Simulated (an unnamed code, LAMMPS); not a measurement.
# How settings change the result for amorphous polythiophene (as short chains C26S6H18) at 400 K (200 atoms), part 3 of 3

One fixed geometry of amorphous polythiophene (as short chains C26S6H18) at 400 K (200 atoms) is solved on a ladder of settings. A setting counts as converged where the r.m.s. difference of forces stays under 1 % of the r.m.s. force.

unnamed code; Kohn-Sham DFT, PBE+D4, PAW (set soft_2), plane waves.

The cell: 104 C, 24 S and 72 H. The network of contacts between molecules at the start is that of the classical potential that made the cell. The density was typed from a rule of thumb and may lie off the real one at this temperature. Sampling is at Γ alone, for a cell whose shortest periodic width is 14 Å.

So far. Step 9 (Cutoff 250 eV): Forces differ from the reference by 244 meV/Å r.m.s., 23 % of their size, far over a tolerance of 1 %; the energy by +310 meV/atom and the pressure by +2.4 GPa. The setting is coarser than the default on purpose. Step 10 (A run with a doubtful setting): The fault in the input: levels asked of a truncated density matrix (support_functions.accuracy = "low" and support_functions.density_matrix.truncated = {}).

### Step 11. Another setting: basis.ecutrho_ratio = 12 and scf.convergence.dr2_threshold = 1e-09

Changed here: basis.ecutrho_ratio = 12 and scf.convergence.dr2_threshold = 1e-09.

This step: Kohn-Sham DFT, PBE+D4, PAW (set soft_2), plane waves (unnamed code).

Input file input.yaml:

```yaml
crystal:
  lattice:
    - [13.93957, 0.0, 0.0]
    - [0.0, 13.93957, 0.0]
    - [0.0, 0.0, 13.93957]
  atoms:
    [... the 200 atom lines of step 3 ...]
kpoints:
  mp_grid: { grid: [1, 1, 1] }
hamiltonian:
  xc: pbe
  dispersion: d4
scf:
  occupations: { method: fixed }
  convergence: { dr2_threshold: 1.0e-09 }
output:
  forces: true
  stress: true
  populations: true
  dos:
    method: { smearing: { sigma: 0.15 } }
    de: 0.1
    projected: { site_lists: { C: [C], H: [H], S: [S] } }
  eigenvalues: true
basis:
  ecutrho_ratio: 12
```

Launch:

```console
$ dft run input.yaml --threads 8 --pin off --max-ram 15872MiB --backend cpu --events-out ev --progress --plain --runs-dir out
```

Numbers of over 12 decimals in the logs are rounded to 6 here.

Log:

```text
[...]
Crystal: 200 atoms, lattice volume = 2708.620 Å³
Basis set: ecut = 420 eV, 52923 PW (Γ), exchange–correlation on 324×324×324 points (8 copies of the dense FFT grid, shifted against one another)
Bands: 516, of which v1, the nominal top of the filled ones, is band 316 counted from 1 (315 counted from 0)
Symmetry: 1 space group operations
[...]
k-points: 1
[...]
SCF iter   1: F=—  HF=-48886.090246 eV  |F-HF|=—  |Δ(HF+E_count)|=         —  Δρ=6.81e-3  dr2=2.50e0  ethr=1.77e-3  ⟨swp⟩=5.0  Hψ=1871  notcnv=0  defer=197
[...]
SCF iter  12: F=—  HF=-48885.480792 eV  |F-HF|=—  |Δ(HF+E_count)|=   1.05e-9  Δρ=2.83e-7  dr2=3.25e-9  ethr=3.87e-12  ⟨swp⟩=2.0  Hψ=615  notcnv=0  defer=192
SCF iter  13: F=-48885.480792 eV  HF=-48885.480792 eV  |F-HF|=2.84e-10  |Δ(HF+E_count)|=  3.64e-10  Δρ=1.20e-7  dr2=6.69e-10  ethr=1.00e-12  ⟨swp⟩=17.0  Hψ=3904  notcnv=0
SCF 1 converged in 13 iterations: F = -48885.480792 eV  dr2 = 6.69e-10
[...]
SCF converged after 13 iterations
Free energy (F): -48885.480792 eV
[...]
Internal energy: -48885.480792 eV  (E = F + TS)
E sigma→0 (E₀):  -48885.480792 eV
Fermi energy:    1.737375 eV
[...]
Σ components = -48885.480792   (vs F -48885.480792, Δ=0.00e0)
--- Forces (eV/Å), atoms counted from 1 ---
  atom   1  C      1.71101152     0.03703795    -2.24970715
  atom   2  C     -2.29576866    -0.72884056    -0.00841578
  atom   3  C      0.31455487     1.87302897     0.47007808
  atom   4  C      0.16533043    -3.10792402     0.63149718
[...]
atom 200  H     -0.69867156     1.40180852    -0.21083841
  max |Σ_I F_I| component: 4.26e-6 eV/Å
--- Stress (GPa, compression-positive) ---
        2.150212       0.762937       0.125046
        0.762938       0.903271      -0.807652
        0.125047      -0.807652       1.051549
  P = ⅓ Tr σ = 1.3683 GPa (13.683 kbar)
--- Band table (eV) ---
[...]
--- Löwdin populations: 200 sites ---
  site symbol       q [e]
     0      C      4.4481
     1      C      4.0876
     2      C      4.1841
[...]
199      H      0.8086
  spilling = 0.012738 (of n_electrons = 632.000000)
```

Elapsed: 30 s, on 8 threads of Intel Xeon Platinum 8488C (Sapphire Rapids), shared host; peak memory 6.3 GiB.

Forces differ from the reference by 0.01 meV/Å r.m.s., 9.0e-4 % of their size, well within a tolerance of 1 %. It took 30 s and 13 cycles; the reference's time can't be set against it, since the two runs asked for unlike analyses.

### Step 12. Cost against change

Differences are against the plane-wave reference (Kohn-Sham DFT, PBE+D4, PAW (set soft_2), plane waves), whose r.m.s. force component is 1.07 eV/Å. Energies are set beside the reference only for runs with its functional, potentials and electron count. The program adds a Pulay correction for the finite basis to its stress, so pressure follows the cutoff otherwise than in a code without one. Times are for 8 threads of Intel Xeon Platinum 8488C (Sapphire Rapids), shared host. The reference's time includes ELF and grids, which some other runs skip.

```tsv
run	Δ force, r.m.s. (meV/Å)	share of r.m.s. force (%)	Δ energy (meV/atom)	Δ pressure (GPa)	Δ gap (eV)	cycles	time	host memory (GiB)
reference	-	-	-	-	-	11	21 s	3.8
functional r2SCAN+D4 (500 eV)	114	10.6	-	-1.32	0.0979	11	47 s	8.0
support functions low	4.21	0.392	-3.06	-0.0158	2.0e-4	12	62 s	4.1
functional revPBE+D4	64.6	6.01	-	0.222	0.0117	11	20 s	3.8
support functions high	4.12	0.383	-3.09	-0.0185	-1.0e-4	18	3.2 min	9.7
dispersion D3(BJ)	27.3	2.54	-	0.255	0	11	19 s	3.8
cutoff 250 eV	244	22.7	310	2.45	0.0035	11	11 s	2.0
basis.ecutrho_ratio = 12 and scf.convergence.dr2_threshold = 1e-09	0.01	9.0e-4	-0.0033	1.0e-4	0	13	30 s	6.3
```

### Step 13. The reference in detail

The comparisons rest on this run, so its electronic structure is set out here.

Neighbours are counted within 1.85 Å (C-C), 1.34 Å (C-H), 2.17 Å (C-S).

Length of the force by element and coordination:

```tsv
element	coordination	atoms	mean length of the force (eV/Å)	spread	least	most
C	all	104	2.03	0.911	0.437	4.66
C	3	96	2.02	0.910	0.437	4.66
C	4	8	2.13	0.912	1.17	4.12
H	all	72	1.06	0.745	0.164	4.99
S	all	24	1.44	0.554	0.400	2.87
```

Löwdin charges by element and coordination (they lack the spilled electrons, 0.040 e an atom on average):

```tsv
element	coordination	atoms	mean charge (e)	spread	least	most
C	all	104	-0.155	0.0915	-0.466	-0.0498
C	3	96	-0.13	0.0341	-0.190	-0.0498
C	4	8	-0.451	0.0071	-0.466	-0.443
H	all	72	0.203	0.014	0.168	0.241
S	all	24	0.397	0.0376	0.320	0.469
```

States in the cell by windows of 1 eV, zero at the Fermi level; the larger projections on atomic orbitals stand beside the total:

```tsv
from (eV)	to (eV)	total	C p	S p	H s	C s	S s
-18	-17	25.9	5.7	1.2	0.8	12.8	5.1
-17	-16	0.1	0.0	0.0	0.0	0.0	0.0
-16	-15	18.0	3.9	1.2	1.1	11.4	0.1
-15	-14	36.6	10.9	0.8	2.8	15.8	5.9
-14	-13	38.6	11.6	0.4	2.9	14.2	9.1
-13	-12	13.9	5.2	0.3	1.4	5.9	0.9
-12	-11	9.8	4.4	0.2	0.9	3.7	0.5
-11	-10	27.5	14.6	1.3	2.8	7.2	1.1
-10	-9	25.3	12.7	2.9	3.3	4.8	1.1
-9	-8	50.5	26.8	5.6	7.2	5.6	4.4
-8	-7	20.6	12.6	2.6	2.7	2.0	0.3
-7	-6	56.0	38.4	4.6	9.3	1.7	0.9
-6	-5	81.9	58.3	9.4	10.1	1.6	1.6
-5	-4	81.5	47.9	21.9	8.5	0.8	1.6
-4	-3	30.7	12.2	14.0	1.9	0.5	1.7
-3	-2	32.8	21.6	10.4	0.3	0.1	0.0
-2	-1	43.0	25.3	16.9	0.4	0.1	0.1
-1	0	15.2	13.8	0.9	0.3	0.1	0.0
0	1	2.2	2.1	0.1	0.0	0.0	0.0
1	2	12.2	8.8	2.6	0.2	0.1	0.0
2	3	23.1	13.9	5.3	0.7	1.1	0.1
3	4	51.7	24.0	10.7	3.7	3.7	0.4
4	5	63.1	25.6	7.8	6.6	4.8	1.1
```

The curve was stored every 0.10 eV, coarse against its broadening of 0.08 eV, so these counts are rough.

With fixed occupations the program's Fermi level is the highest filled level; weight inside the gap is the broadening of levels at its edges.

Between -19 and -18 eV lie 22 more states.

The levels nearest the highest filled one (over half full), pooled over k-points and spins:

```tsv
level less the highest filled one (eV)	occupation
-0.477	2
-0.438	2
-0.248	2
-0.134	2
-0.0937	2
0	2
1.27	0
1.46	0
1.53	0
1.61	0
1.82	0
1.89	0
```

ELF in the ac plane at fractional y = 0.221, with atoms of H and C and S within 0.2 Å of it. It is the smooth field of the valence electrons, not physical close to the nuclei.

Values in units of 1e-1, 13 rows by 16 columns, each cell a mean:
```
7.9 7.1 0.3 0.4 1.0 0.2 1.4 2.6 3.9 4.3 5.5 5.0 7.3 7.1 6.0 6.8
0.7 0.4 0.3 3.2 6.2 3.5 6.2 6.9 5.3 5.1 2.1 5.6 4.1 2.5 3.8 1.9
0.1 0.0 3.2 8.7 5.1 7.6 7.2 5.7 4.7 4.7 0.4 0.5 0.7 1.3 1.0 0.3
1.7 0.8 1.2 5.2 3.5 3.5 3.4 1.2 0.2 0.3 0.4 3.3 4.4 6.4 4.7 1.0
2.7 1.0 0.0 0.2 0.6 2.4 3.4 0.9 1.5 3.2 1.4 8.6 3.0 4.6 6.4 5.5
0.3 0.0 0.1 1.2 1.0 3.3 7.2 3.6 3.6 2.6 0.3 1.9 1.9 5.1 7.1 4.4
0.1 0.0 0.4 2.5 5.5 5.5 5.6 6.8 6.5 5.6 2.0 0.2 6.4 9.6 5.7 2.1
0.0 0.3 0.6 1.3 6.5 4.9 6.4 1.3 4.9 7.7 3.7 0.2 0.7 2.1 0.6 0.2
0.1 0.3 0.6 0.3 4.1 6.7 3.2 0.3 6.8 8.2 1.3 0.6 0.3 0.2 1.6 0.7
0.9 2.6 0.2 0.6 4.1 1.8 0.7 1.4 0.3 0.5 0.6 6.6 3.0 2.3 9.1 5.6
0.5 0.9 1.7 6.1 6.4 5.1 1.3 1.5 0.4 0.0 0.3 1.7 0.6 1.3 6.7 4.1
1.2 0.2 4.2 9.7 5.9 5.0 1.8 0.8 0.1 0.1 0.1 0.1 0.6 0.5 0.4 1.8
7.8 5.4 0.4 2.0 1.0 0.5 0.1 0.0 0.5 2.2 2.3 2.9 5.6 5.6 4.6 6.6
```
Columns run along a (13.9 Å), rows up along c (13.9 Å). Atoms in or near the plane, at fractional coordinates: H at (0.83, 0.51), C at (0.42, 0.51), S at (0.33, 0.43), H at (0.56, 0.37), C at (0.29, 0.15), H at (0.22, 0.13), H at (0.92, 0.24), C at (0.71, 0.94), C at (0.54, 0.88), C at (0.29, 0.82), H at (0.04, 0.99).

Electrostatic potential energy in the ac plane at fractional y = 0.221, with atoms of H and C and S within 0.2 Å of it. With pseudopotentials it is smooth inside the atoms' cores, unlike the true potential.

Ten even steps from '0' (-39 eV) to '9' (7 eV), each cell a mean:
```
644899999999999999999999886335200300233
999999999999999999987677774002656732588
999999999998999864550016887557999999999
999999999731376630252137999999999999999
999999998500141156788899999999999999999
999999998876776589999999999999999999999
999999999999999999999999999999998778999
999999999999999999999999999999998655789
999999999999999999999999999889998710279
999999999999999889999999999999999854689
999999999999998535788999999999998768999
999999999998886000566899999999962578999
999999999984213435777899999999987899999
999999999860110689999878999999999999999
999999999974224899998558999999999999999
999999999999889999998658999999999999999
999999999999999999999999999999999999999
999999999999999999999999999999999986689
999999999988899999999999999999999984489
999999999842379999999999999999999999999
999999972310058999999999999999999999999
999999986775689999999999999999999999999
899999999999999999999999999999999999988
567999999999999999999999999998634777621
```
Columns run along a (13.9 Å; values clipped at the 3rd and 97th percentile), rows up along c (13.9 Å). Atoms in or near the plane, at fractional coordinates: H at (0.83, 0.51), C at (0.42, 0.51), S at (0.33, 0.43), H at (0.56, 0.37), C at (0.29, 0.15), H at (0.22, 0.13), H at (0.92, 0.24), C at (0.71, 0.94), C at (0.54, 0.88), C at (0.29, 0.82), H at (0.04, 0.99).

Mean Löwdin charges: C -0.15, H +0.20, S +0.40 e (they miss 1.3 % of the electrons, so they add up to more than the cell's charge). The largest share in the top eV of filled states is C p (93 % of the projected weight), and in the lowest eV of empty states C p (75 % of the projected weight).

### Step 14. Distances and neighbours

These statistics describe the geometry on which the runs were made.

Density 1.28 g/cm³, 13.54 Å³ an atom.

g(r), total and by pair (bins of 0.2 Å):

```tsv
r (Å)	total	C-C	C-H	C-S	H-H	H-S	S-S
0.90	0.06	0.00	0.15	0.00	0.00	0.00	0.00
1.10	3.22	0.00	8.63	0.00	0.00	0.00	0.00
1.30	1.26	4.68	0.00	0.00	0.00	0.00	0.00
1.50	1.45	5.37	0.00	0.00	0.00	0.00	0.00
1.70	1.09	0.00	0.00	6.79	1.88	0.00	0.00
1.90	0.19	0.00	0.04	0.13	1.22	0.00	0.00
2.10	0.87	0.00	2.24	0.00	0.29	0.00	0.00
2.30	1.02	1.65	1.39	0.00	0.39	0.00	0.00
2.50	1.11	2.28	0.02	2.22	1.51	0.19	0.00
2.70	0.87	0.09	0.44	3.17	1.89	0.49	0.00
2.90	0.72	0.00	1.11	0.48	1.15	1.12	0.00
3.10	0.68	0.14	0.86	0.31	0.84	1.93	0.37
3.30	0.79	0.13	1.18	0.44	0.88	1.25	2.68
3.50	0.76	0.24	0.87	0.35	0.88	2.25	0.91
3.70	0.98	1.29	0.72	0.63	0.82	2.07	0.28
3.90	1.02	1.45	0.88	0.99	0.85	0.58	0.50
4.10	0.99	0.80	1.18	1.01	0.77	1.03	1.32
4.30	1.01	0.99	1.05	1.01	0.83	1.08	1.60
4.50	1.04	0.92	1.29	0.83	0.99	0.68	1.12
4.70	1.15	1.10	1.18	0.98	1.14	1.44	0.84
4.90	1.19	1.32	1.14	1.44	1.10	0.78	0.94
5.10	1.14	1.18	1.03	1.73	1.08	0.86	0.30
5.30	1.02	1.00	1.11	0.88	0.84	1.06	1.06
5.50	0.95	0.86	1.08	0.81	0.90	0.97	0.61
5.70	0.89	0.90	0.94	0.90	0.87	0.71	0.93
5.90	1.06	1.23	0.95	0.97	0.92	1.26	1.07
6.10	1.00	1.07	0.90	1.10	0.90	1.19	1.30
6.30	0.95	1.13	0.88	0.84	0.92	0.94	0.77
```

Bonds by pair of elements; cutoffs follow the first minimum of g(r), held within bounds set by covalent radii, and pairs that aren't listed don't count as bonded:

```tsv
pair A-B	cutoff (Å)	bonds	mean length (Å)	spread (Å)	shortest (Å)	B about A	A about B
C-C	1.85	100	1.41	0.038	1.32	1.92	1.92
C-H	1.34	72	1.09	0.034	0.981	0.692	1
C-S	2.17	48	1.73	0.036	1.67	0.462	2
```

How many atoms have how many bonded neighbours:

```tsv
element	mean	1	2	3	4
C	3.08	0	0	96	8
H	1	72	0	0	0
S	2	0	24	0	0
```

Rings of the network by King's shortest-path rule, up to 12 atoms, one path for each pair of neighbours; H, halogens, alkali and alkaline-earth atoms are left out, and the last column divides by all other atoms, bonded or not:

```tsv
ring size (atoms)	rings	per network atom
5	24	0.188
```

First main peaks of g(r), for some of the pairs, lie near 1.4 Å (C-C), 1.1 Å (C-H), 1.7 Å (C-S), 1.8 Å (H-H) and 3.4 Å (S-S). By these cutoffs 92 % of C atoms have 3, all H atoms have 1 and all S atoms have 2 bonded neighbours. All rings counted have 5 atoms.

A closer look about H42, which bears the longest force: 14 atoms, nearest first, numbered in the order of the input, with positions taken from that point.

```tsv
atom	x	y	z	distance (Å)	bonds	Löwdin charge (e)	Fx	Fy	Fz (eV/Å)
H42	0.00	0.00	0.00	0.00	1	0.24	-3.33	-2.58	-2.66
C18	0.66	0.54	0.49	0.98	3	-0.17	3.00	1.43	3.27
C17	1.04	0.17	1.79	2.08	3	-0.14	-1.06	0.52	-1.27
C19	1.36	1.63	0.00	2.12	3	-0.14	-1.76	-1.30	-1.42
H43	1.12	1.97	-0.97	2.47	1	0.21	0.19	0.62	-1.09
H41	-1.54	-0.72	1.86	2.52	1	0.20	0.13	-0.52	0.63
C15	0.45	-0.86	2.58	2.76	3	-0.09	0.66	-0.57	0.26
C14	-0.85	-1.29	2.52	2.95	3	-0.13	-0.44	0.66	-0.57
C20	2.28	2.12	0.84	3.22	3	-0.10	1.73	1.71	1.16
H88	-1.93	2.14	-1.55	3.27	1	0.20	0.65	0.40	-0.52
C58	-2.65	1.80	-0.84	3.31	3	-0.18	-1.91	-1.81	1.21
S21	2.12	1.32	2.36	3.44	2	0.43	1.78	0.35	1.31
C72	1.19	-3.16	-0.75	3.46	3	-0.07	1.74	0.22	-0.43
S76	-0.02	-2.88	-2.04	3.53	2	0.34	0.56	-0.48	1.82
```

The column of bonds counts only the pairs C-C within 1.85 Å, C-H within 1.34 Å, C-S within 2.17 Å; other neighbours, such as metal atoms beside each other in a compound, aren't counted, and periodic images can show an atom twice.

### Step 15. What came out

| Quantity | Value |
| --- | --- |
| free energy per atom | -244.4274 eV/atom |
| pressure | 1.368 GPa |
| r.m.s. force component | 1.075 eV/Å |
| gap (highest filled to lowest empty level) | 1.267 eV |
| wall time of the 8 DFT runs | 6.7 min |

What this shows: No finished run tests a higher cutoff or a denser k-mesh on its own, so convergence there is open. Of the numerical variants, basis.ecutrho_ratio = 12 and scf.convergence.dr2_threshold = 1e-09 (9.0e-4 %), support functions high (0.38 %) and support functions low (0.39 %) stay within 1 % of the reference; cutoff 250 eV (23 %) lies over 1 %. Among the changes of functional, dispersion, potentials or spin set against this reference, functional r2SCAN+D4 (500 eV) moves the forces most, by 114 meV/Å r.m.s. (11 %). At 200 atoms the fastest of the runs at a preset level, support functions low, takes roughly 3.0 times the time of plane waves (whose run also made extra analyses, so the like-for-like ratio is larger), in 12 SCF cycles against 11. Differences between support functions and plane waves include what basis error the plane-wave run still has.

The highest filled and lowest empty levels differ by 1.27 eV (at Γ alone); a semilocal functional tends to put such gaps too low. It is the spacing of short capped chains, not of the long polymer. In a disordered cell it changes from sample to sample, and tail or defect levels can set it. Counting bonds as in the table, 92 % of C atoms have 3, all H atoms have 1 and all S atoms have 2 bonded neighbours.

What to keep in mind: The force components of 1.1 eV/Å r.m.s. hold both thermal displacement and the mismatch between the potential that made the cell and DFT, above all in bond lengths inside molecules. The pressure of a single frame lacks the kinetic term.

[Logs are printed without paths, hosts, clocks, repeated set-up lines and the standing remarks that a program may print on its own settings, such as how far it seeks lower states.]

[Hosts, paths, dates, database ids (printed as entryN), source tags and the programs' standing remarks are cut or masked in the printed files.]
